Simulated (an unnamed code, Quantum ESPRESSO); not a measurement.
# 1T-GeS2, 1 layer: simulated STM images, part 3 of 4

What would a tunnelling microscope show on 1T-GeS2, 1 layer at either bias?

Quantum ESPRESSO 7.5; plane-wave DFT, PBE, GBRV ultrasoft pseudopotentials; geometry and cross-check by the unnamed code with PAW datasets.

So far. Step 2 (Relaxation with the unnamed code): The relaxation lowers the energy by 1100 meV an atom. Step 4 (Potential by pp.x): The vacuum is flat to 0.1 meV/Å, so its level is well defined. Inside the slab the curve depends on the local part of the pseudopotentials; only the vacuum level has a meaning of its own.

## Step 6: Image for the window -1 to 0 eV

Level of this step: Tersoff-Hamann image from the integrated local DOS; plane-wave DFT, PBE, GBRV ultrasoft pseudopotentials (Quantum ESPRESSO).

plot_num = 10 sums |ψ|² between emin and emax. In the Tersoff-Hamann picture the current is taken as proportional to this sum, best at low bias; filled states show at negative sample bias.

The input, ildos0.in:

```
&inputpp
  prefix = 'nscf'
  outdir = './out'
  filplot = 'ildos0.dat'
  plot_num = 10
  emin = -2.9293
  emax = -1.9293
/
```

On the command line:

```console
$ OMP_NUM_THREADS=1 mpirun -n 2 pp.x -in ildos0.in > ildos0.out
```

Log:

```text
[banner, memory and clock lines left out]
Program POST-PROC v.7.5 starts

          URL

     ./out/nscf.save/

     IMPORTANT: XC functional enforced from input :
     Exchange-correlation= PBE
                           (   1   4   3   4   0   0   0)
     Any further DFT definition will be discarded
     Please, verify this is what you really want

     negative rho (up, down):  4.134E-05 0.000E+00

     Calling punch_plot, plot_num =  10
     Writing data to file  ildos0.dat
     Message from routine chdens:
     namelist plot not found or invalid, exiting
```

This step gave:

```
corrugation, -1 to 0 eV, current set at 2.5 Å                                   : 0.8958 Å
corrugation, -1 to 0 eV, current set at 3.5 Å                                   : 0.4430 Å
decay constant κ of the states from -1 to 0 eV (the density falls as exp(−2κz)) : 1.510 Å⁻¹
```

Window -1 to 0 eV. Table of planar mean of the window's density by height over the top atom:

| height over the top atom (Å) | planar mean of the window's density (e/Å³) |
| --- | --- |
| 1.50 | 0.00352 |
| 1.70 | 0.00193 |
| 1.90 | 0.00106 |
| 2.10 | 5.8e-4 |
| 2.30 | 3.2e-4 |
| 2.50 | 1.7e-4 |
| 2.70 | 9.5e-5 |
| 2.90 | 5.2e-5 |
| 3.10 | 2.8e-5 |
| 3.30 | 1.6e-5 |
| 3.50 | 8.5e-6 |
| 3.70 | 4.7e-6 |
| 3.90 | 2.5e-6 |
| 4.10 | 1.4e-6 |
| 4.30 | 7.5e-7 |
| 4.50 | 4.1e-7 |
| 4.70 | 2.4e-7 |
| 4.90 | 1.4e-7 |

Density over a1 and a2. Window -1 to 0 eV about the Fermi level; constant height, 2.5 Å over the top atom.

Values in units of 1e-4 e/Å³, 12 rows by 16 columns, each cell a mean:
```
0.9 1.0 1.3 1.6 1.9 2.2 2.4 2.5 2.5 2.3 2.1 1.7 1.4 1.2 1.0 0.9
1.1 1.4 1.7 2.2 2.6 3.0 3.2 3.3 3.1 2.7 2.3 1.9 1.5 1.1 1.0 0.9
1.4 1.8 2.4 2.9 3.4 3.8 3.9 3.7 3.4 2.9 2.3 1.8 1.3 1.1 1.0 1.1
1.7 2.3 2.9 3.5 3.9 4.1 4.1 3.8 3.3 2.6 2.0 1.5 1.2 1.0 1.0 1.3
2.0 2.6 3.2 3.7 4.0 4.1 3.8 3.4 2.8 2.1 1.6 1.2 0.9 0.9 1.1 1.5
2.1 2.7 3.2 3.6 3.7 3.6 3.2 2.7 2.1 1.6 1.1 0.9 0.8 0.9 1.1 1.6
2.1 2.5 2.8 3.0 3.0 2.7 2.3 1.9 1.4 1.0 0.7 0.6 0.6 0.8 1.2 1.6
1.8 2.1 2.3 2.3 2.2 1.9 1.6 1.3 0.9 0.7 0.5 0.5 0.6 0.8 1.1 1.5
1.5 1.6 1.7 1.6 1.5 1.3 1.1 0.9 0.7 0.6 0.6 0.6 0.7 0.9 1.1 1.3
1.2 1.2 1.2 1.2 1.1 1.0 0.9 0.8 0.8 0.8 0.8 0.8 0.8 0.9 1.0 1.1
1.0 1.0 1.0 1.0 1.0 1.1 1.1 1.2 1.2 1.2 1.2 1.1 1.1 1.0 1.0 1.0
0.9 0.9 1.0 1.1 1.3 1.5 1.6 1.7 1.8 1.7 1.6 1.4 1.3 1.1 1.0 0.9
```
Columns: a1 from 0 to 0.967; rows upwards: a2 from 0 to 0.967.

Tip height over the top atom over a1 and a2. Window -1 to 0 eV about the Fermi level; constant current, set by the mean density at 2.5 Å.

Ten even steps from '0' (1.88 Å) to '9' (2.76 Å), each cell a mean:
```
334455667777788887777666554433
444556677888888888877766554433
455667788888999988887766554444
556677888999999998887766554444
566778899999999998887765544445
667788999999999998877665544455
677889999999999998877655444456
778899999999999988776554444556
778899999999999887765544344556
788899999999998877655433334566
788899999999888776544322334566
778889999888877665432212234566
778888888887776554321111234566
777888888777665443210001234566
677777777766554321000012334556
666676666655443221000112334556
566666655544433222112223344455
555555554444333333333333444445
444444444444444444444444444444
444444444455555555555555444444
333344455556666666666555544443
333444556666777777766665554433
```
Columns: a1 from 0 to 0.967; rows upwards: a2 from 0 to 0.967.

Density over a1 and a2. Window -1 to 0 eV about the Fermi level; constant height, 3.5 Å over the top atom.

Ten even steps from '0' (0.44 × 1e-5 e/Å³) to '9' (1.57 × 1e-5 e/Å³), each cell a mean:
```
111122333444455554444332221111
112233344455566655544333221111
122333455667777766554333221111
223345566778888776654333222112
233445677888988876654332221122
334556789999998876554332221222
344567889999998776543322111222
345677889999988765443222111222
445677899999877654332211111223
445677889988766543322110111223
455677888877665433211100111223
445667777666544322110000011223
444566666554433221100000011223
344555555443322110000000011223
334444443332221100000000011222
333333333222111000000000111222
223333222221110000000000111222
222222222111111100100111111222
112112112111111111111111111112
111111112222222222222222121111
111111122222333333323222222111
211112222333344434333332221111
```
Columns: a1 from 0 to 0.967; rows upwards: a2 from 0 to 0.967.

Tip height over the top atom over a1 and a2. Window -1 to 0 eV about the Fermi level; constant current, set by the mean density at 3.5 Å.

Values in Å, 12 rows by 16 columns, each cell a mean:
```
3.39 3.42 3.46 3.49 3.52 3.55 3.56 3.57 3.57 3.55 3.54 3.51 3.47 3.44 3.40 3.39
3.43 3.47 3.51 3.55 3.58 3.60 3.62 3.63 3.61 3.59 3.56 3.52 3.48 3.44 3.41 3.40
3.46 3.52 3.56 3.61 3.63 3.66 3.66 3.65 3.63 3.60 3.55 3.51 3.46 3.42 3.40 3.42
3.50 3.55 3.60 3.64 3.66 3.67 3.68 3.65 3.62 3.58 3.53 3.48 3.44 3.40 3.41 3.45
3.52 3.58 3.62 3.65 3.67 3.67 3.66 3.63 3.59 3.54 3.48 3.42 3.38 3.38 3.41 3.46
3.54 3.58 3.62 3.64 3.64 3.64 3.62 3.58 3.54 3.48 3.41 3.36 3.34 3.36 3.41 3.48
3.53 3.57 3.59 3.61 3.61 3.59 3.56 3.51 3.45 3.38 3.33 3.29 3.30 3.35 3.40 3.48
3.52 3.54 3.56 3.56 3.55 3.52 3.48 3.43 3.37 3.31 3.26 3.25 3.29 3.35 3.41 3.46
3.48 3.50 3.50 3.50 3.48 3.45 3.41 3.36 3.32 3.29 3.26 3.29 3.32 3.36 3.41 3.45
3.45 3.45 3.45 3.44 3.42 3.40 3.38 3.36 3.33 3.33 3.33 3.34 3.36 3.38 3.40 3.43
3.40 3.40 3.41 3.41 3.40 3.41 3.41 3.41 3.42 3.41 3.42 3.42 3.41 3.40 3.40 3.40
3.38 3.39 3.41 3.43 3.45 3.47 3.48 3.50 3.50 3.50 3.48 3.47 3.45 3.43 3.41 3.39
```
Columns: a1 from 0 to 0.967; rows upwards: a2 from 0 to 0.967.

Density of the states in the window in the ca plane at fractional y = 0.333, with atoms of S within 0.2 Å of it.

Ten steps, logarithmic in the rise over the least value, from '0' (0.00 Å⁻³) to '9' (0.14 Å⁻³), each cell a mean:
```
00000000000001246899863456543100000000000000
00000000000001358999974123321000000000000000
00000000000001368999974111110000000000000000
00000000000001358999974233321000000000000000
00000000000000246899863466653100000000000000
00000000000000124566534678764210000000000000
00000000000000012344324788865310000000000000
00000000000000124566544678764210000000000000
```
Columns run along c (17.8 Å), rows up along a (3.5 Å). Atoms in or near the plane, at fractional coordinates: S at (0.42, 0.67).

Shared out to the nearest atoms, the density of the states in the window has 92 % on S; its largest share on one atom is 46 % (S3), and it takes 2 of the 3 atoms to pass 80 %.

## Step 7: Image for the window 0 to 1 eV

The input, ildos1.in:

```
&inputpp
  prefix = 'nscf'
  outdir = './out'
  filplot = 'ildos1.dat'
  plot_num = 10
  emin = -1.9293
  emax = -0.9293
/
```

On the command line:

```console
$ OMP_NUM_THREADS=1 mpirun -n 2 pp.x -in ildos1.in > ildos1.out
```

This step gave:

* corrugation, 0 to 1 eV, current set at 2.5 Å: 0.4036 Å
* corrugation, 0 to 1 eV, current set at 3.5 Å: 0.4540 Å
* decay constant κ of the states from 0 to 1 eV (the density falls as exp(−2κz)): 1.512 Å⁻¹

Window 0 to 1 eV. The planar mean of the window's density by height over the top atom:

| height over the top atom (Å) | planar mean of the window's density (e/Å³) |
| --- | --- |
| 1.50 | 6.1e-4 |
| 1.70 | 3.5e-4 |
| 1.90 | 2.0e-4 |
| 2.10 | 1.1e-4 |
| 2.30 | 6.2e-5 |
| 2.50 | 3.5e-5 |
| 2.70 | 1.9e-5 |
| 2.90 | 1.1e-5 |
| 3.10 | 5.8e-6 |
| 3.30 | 3.1e-6 |
| 3.50 | 1.7e-6 |
| 3.70 | 9.3e-7 |
| 3.90 | 5.0e-7 |
| 4.10 | 2.7e-7 |
| 4.30 | 1.5e-7 |
| 4.50 | 8.1e-8 |
| 4.70 | 4.5e-8 |
| 4.90 | 2.5e-8 |

Density over a1 and a2. Window 0 to 1 eV about the Fermi level; constant height, 2.5 Å over the top atom.

Ten even steps from '_' (1.78 × 1e-5 e/Å³) to '@' (5.89 × 1e-5 e/Å³), each cell a mean:
```
______......::::------================------::::......______
____........::::::--------------------::::::::........______
..........::::::::::::::::::::::::::::::::::................
..::::::::::::........................::::::::::::..........
::::::::::::........________..........::::::::::::::::::::::
------::::......______________....::::::--------------------
==----::::....______________....::::------==================
====----::....______________..::::--======++++++++++++++++++
++==----::....__________....::--====++++******************++
++====--::....________..::::--==++++****################****
++====--::............::::--==++****####%%%%%%%%%%%%######**
++==----::........::::--====++**####%%%%@@@@@@@@@@%%%%####**
++==--::::::....::::--====++**##%%%%@@@@@@@@@@@@@@%%%%##****
====--::::::::::::----==++**####%%@@@@@@@@@@@@@@@@%%%%##**++
==--::::::::::::----==++**####%%@@@@@@@@@@@@@@@@%%%%##**++++
--::::::..::::::--====++**##%%%%@@@@@@@@@@@@@@%%%%##****++==
::::........::::--==++++**##%%%%@@@@@@@@@@@@%%%%##**++++==--
::..........::::--==++++**##%%%%%%@@@@%%%%%%####**++====--::
............::::--==++++**####%%%%%%%%%%####****++==----::..
________....::::--==++++****############****++====--::::....
________....::::--====++++**************++++==----::::....__
________....::::----====++++++++++++++++====----::......____
```
Columns: a1 from 0 to 0.967; rows upwards: a2 from 0 to 0.967.

Tip height over the top atom over a1 and a2. Window 0 to 1 eV about the Fermi level; constant current, set by the mean density at 2.5 Å.

Ten even steps from '0' (2.29 Å) to '9' (2.69 Å), each cell a mean:
```
000122334455555555554433211000
011122334444444444443332211000
112222333333333333333322211111
222333322222222222333332222222
333333222111111222233333333333
444332211000001123334444444444
554432210000011233445555555555
554432110000012344556666666666
655432110001123455667777777776
655432111112334566778888888777
665432211223455677888899888877
655432222334566788899999998877
654433223345667889999999998877
654333333455678899999999998876
544333334456778899999999988766
443322334566788999999999887765
332222334567788999999998876654
222122334567788899999888766543
211112334567788888888877655432
100112334566778888887766543321
000012334566677777776655432210
000112334556666666665544321100
```
Columns: a1 from 0 to 0.967; rows upwards: a2 from 0 to 0.967.

Density over a1 and a2. Window 0 to 1 eV about the Fermi level; constant height, 3.5 Å over the top atom.

Values in units of 1e-6 e/Å³, 12 rows by 16 columns, each cell a mean:
```
1.1 1.2 1.3 1.4 1.4 1.5 1.6 1.6 1.6 1.5 1.5 1.4 1.3 1.2 1.2 1.1
1.2 1.3 1.2 1.2 1.2 1.2 1.2 1.2 1.2 1.2 1.3 1.2 1.3 1.3 1.3 1.3
1.4 1.4 1.2 1.1 1.0 0.9 0.9 1.0 1.0 1.1 1.3 1.4 1.5 1.5 1.5 1.5
1.6 1.4 1.2 1.0 0.9 0.8 0.8 0.9 1.1 1.3 1.5 1.7 1.8 1.9 1.9 1.8
1.8 1.5 1.2 1.0 0.9 0.8 1.0 1.2 1.4 1.7 2.0 2.2 2.3 2.3 2.2 2.0
1.8 1.5 1.2 1.0 1.0 1.0 1.2 1.5 1.9 2.2 2.4 2.6 2.7 2.6 2.4 2.2
1.8 1.5 1.2 1.1 1.1 1.3 1.6 2.0 2.4 2.7 2.9 3.0 2.9 2.8 2.5 2.2
1.7 1.4 1.3 1.2 1.4 1.6 1.9 2.3 2.7 2.9 3.1 3.1 3.0 2.8 2.5 2.1
1.5 1.3 1.3 1.4 1.5 1.9 2.2 2.5 2.8 3.0 3.1 3.0 2.8 2.5 2.2 1.8
1.3 1.3 1.3 1.4 1.7 1.9 2.3 2.6 2.8 2.9 2.8 2.7 2.5 2.2 1.9 1.6
1.2 1.2 1.2 1.4 1.7 1.9 2.2 2.4 2.5 2.5 2.4 2.2 2.0 1.8 1.5 1.3
1.1 1.2 1.2 1.4 1.6 1.8 1.9 2.0 2.1 2.0 1.9 1.8 1.6 1.4 1.3 1.1
```
Columns: a1 from 0 to 0.967; rows upwards: a2 from 0 to 0.967.

Tip height over the top atom over a1 and a2. Window 0 to 1 eV about the Fermi level; constant current, set by the mean density at 3.5 Å.

Ten even steps from '_' (3.25 Å) to '@' (3.70 Å), each cell a mean:
```
::::::::------======++++++++++++++++++++======------::::::::
::::::::--------========================--------::--::::::::
------------------------------------------------------------
------------::::::::::::..::::::::::::----------------------
==--------::::::........__......::::::--------==============
======----::::....__________....::::----======++++++++++++++
++++==----::....____________..::::--====++++++************++
++++==----::..____________..::::--==++++********######******
**++====--::..__________..::--====++****##################**
**++====--::....____..::::--==++****####%%%%%%%%%%%%%%####**
**++====--::........::::--==++****####%%%%%%@@@@%%%%%%%%####
**++==----::::::::::--====++**####%%%%@@@@@@@@@@@@@@%%%%####
**++==----::::::::--====++**####%%%%@@@@@@@@@@@@@@@@%%%%##**
++++==------------==++++**####%%@@@@@@@@@@@@@@@@@@@@%%####**
++====----------==++++**####%%%%@@@@@@@@@@@@@@@@@@%%%%####**
++==----------====++****##%%%%@@@@@@@@@@@@@@@@@@%%%%####**++
==------------==++++**####%%%%@@@@@@@@@@@@@@@@%%%%####**++++
------::----====++****####%%%%%%@@@@@@@@@@%%%%%%####**++++==
--::::::----====++****####%%%%%%%%%%%%%%%%%%####****++++==--
::::::::----====++******######%%%%%%%%######****++++====----
::::::::----====++++******##############******++====----::::
..::::::----====++++++******************++++++====----::::::
```
Columns: a1 from 0 to 0.967; rows upwards: a2 from 0 to 0.967.

## Step 8: Image for the window -0.3 to 0 eV

The input, ildos2.in:

```
&inputpp
  prefix = 'nscf'
  outdir = './out'
  filplot = 'ildos2.dat'
  plot_num = 10
  emin = -2.2293
  emax = -1.9293
/
```

On the command line:

```console
$ OMP_NUM_THREADS=1 mpirun -n 2 pp.x -in ildos2.in > ildos2.out
```

Window -0.3 to 0 eV. The planar mean of the window's density stays at 0 e/Å³ for height over the top atom from 1.5 to 4.9 Å.

The density is 0 e/Å³ all over the map of a1 and a2.

## Step 9: States from 0 to 2.2 eV

The input, ildos3.in:

```
&inputpp
  prefix = 'nscf'
  outdir = './out'
  filplot = 'ildos3.dat'
  plot_num = 10
  emin = -1.9293
  emax = 0.2707
/
```

On the command line:

```console
$ OMP_NUM_THREADS=1 mpirun -n 2 pp.x -in ildos3.in > ildos3.out
```

This step gave:

- corrugation, 0 to 2.2 eV, current set at 2.5 Å: 0.05390 Å
- corrugation, 0 to 2.2 eV, current set at 3.5 Å: 0.08944 Å
- decay constant κ of the states from 0 to 2.2 eV (the density falls as exp(−2κz)): 1.240 Å⁻¹

Window 0 to 2.2 eV. The planar mean of the window's density by height over the top atom:

| height over the top atom (Å) | planar mean of the window's density (e/Å³) |
| --- | --- |
| 1.50 | 0.00311 |
| 1.70 | 0.00177 |
| 1.90 | 0.00102 |
| 2.10 | 5.8e-4 |
| 2.30 | 3.4e-4 |
| 2.50 | 2.0e-4 |
| 2.70 | 1.2e-4 |
| 2.90 | 7.0e-5 |
| 3.10 | 4.2e-5 |
| 3.30 | 2.6e-5 |
| 3.50 | 1.6e-5 |
| 3.70 | 9.8e-6 |
| 3.90 | 6.1e-6 |
| 4.10 | 3.9e-6 |
| 4.30 | 2.5e-6 |
| 4.50 | 1.6e-6 |
| 4.70 | 1.0e-6 |
| 4.90 | 6.7e-7 |

Tip height over the top atom over a1 and a2. Window 0 to 2.2 eV about the Fermi level; constant current, set by the mean density at 2.5 Å.

Ten even steps from '_' (2.460 Å) to '@' (2.513 Å), each cell a mean:
```
==++++**##%%%%@@@@@@@@@@@@@@@@@@@@@@@@@@@@@@@@%%####**++++==
++++**##%%%%@@@@@@@@@@@@%%%%%%%%%%@@@@@@@@@@@@%%####**++++++
**####%%@@@@@@@@@@%%%%####**####%%%%@@@@@@@@@@%%####****++++
##%%%%@@@@@@@@%%##**++++====++**##%%%%@@@@@@@@%%####********
%%@@@@@@@@@@%%**++==--::::--==++**##%%@@@@@@@@%%######**####
@@@@@@@@@@%%**++--::..__..::--++**%%@@@@@@@@@@%%##########%%
@@@@@@@@%%**++--..________::==++##%%@@@@@@@@%%%%########%%@@
@@@@@@%%##++==::________..--++##%%@@@@@@@@@@%%########%%%%@@
@@@@@@%%**++--::......::--++##%%@@@@@@@@@@%%##########%%@@@@
@@@@@@%%**++==--::::--==**##%%@@@@@@@@@@%%##******####%%@@@@
@@@@@@%%##**++====++++**##%%@@@@@@@@%%%%##**********##%%@@@@
@@@@@@%%%%####**####%%%%@@@@@@@@@@%%##**++++==++++**##%%@@@@
@@@@@@@@%%%%%%%%%%%%@@@@@@@@@@%%%%##**++======++++**##%%@@@@
@@@@@@@@@@@@@@@@@@@@@@@@@@@@%%##**++++==----====++**##%%@@@@
@@@@@@@@@@@@@@@@@@@@@@@@@@%%##**++====------==++****##%%@@@@
@@@@@@@@@@@@@@@@@@@@%%%%%%##****++============++**####%%%%@@
%%%%%%%%%%%%%%%%%%%%######****++++++====++++++****######%%%%
##########################********************##############
************##############################################**
++++++++******######%%%%%%%%%%%%%%%%%%%%%%%%%%%%######****++
====++++++**####%%%%@@@@@@@@@@@@@@@@@@@@@@@@%%%%####****++++
====++++**####%%@@@@@@@@@@@@@@@@@@@@@@@@@@@@@@%%####**++++==
```
Columns: a1 from 0 to 0.967; rows upwards: a2 from 0 to 0.967.

[end of part 3 of 4]

[Logs are printed without paths, hosts, clocks, repeated set-up lines and the standing remarks that a program may print on its own settings, such as how far it seeks lower states.]

[Hosts, paths, dates, database ids (printed as entryN), source tags and the programs' standing remarks are cut or masked in the printed files.]

[Maps of the electrostatic potential energy from the unnamed code leave out the sawtooth potential of an applied field or a dipole correction, so their vacuum need not be flat; planar profiles and work functions include it.]
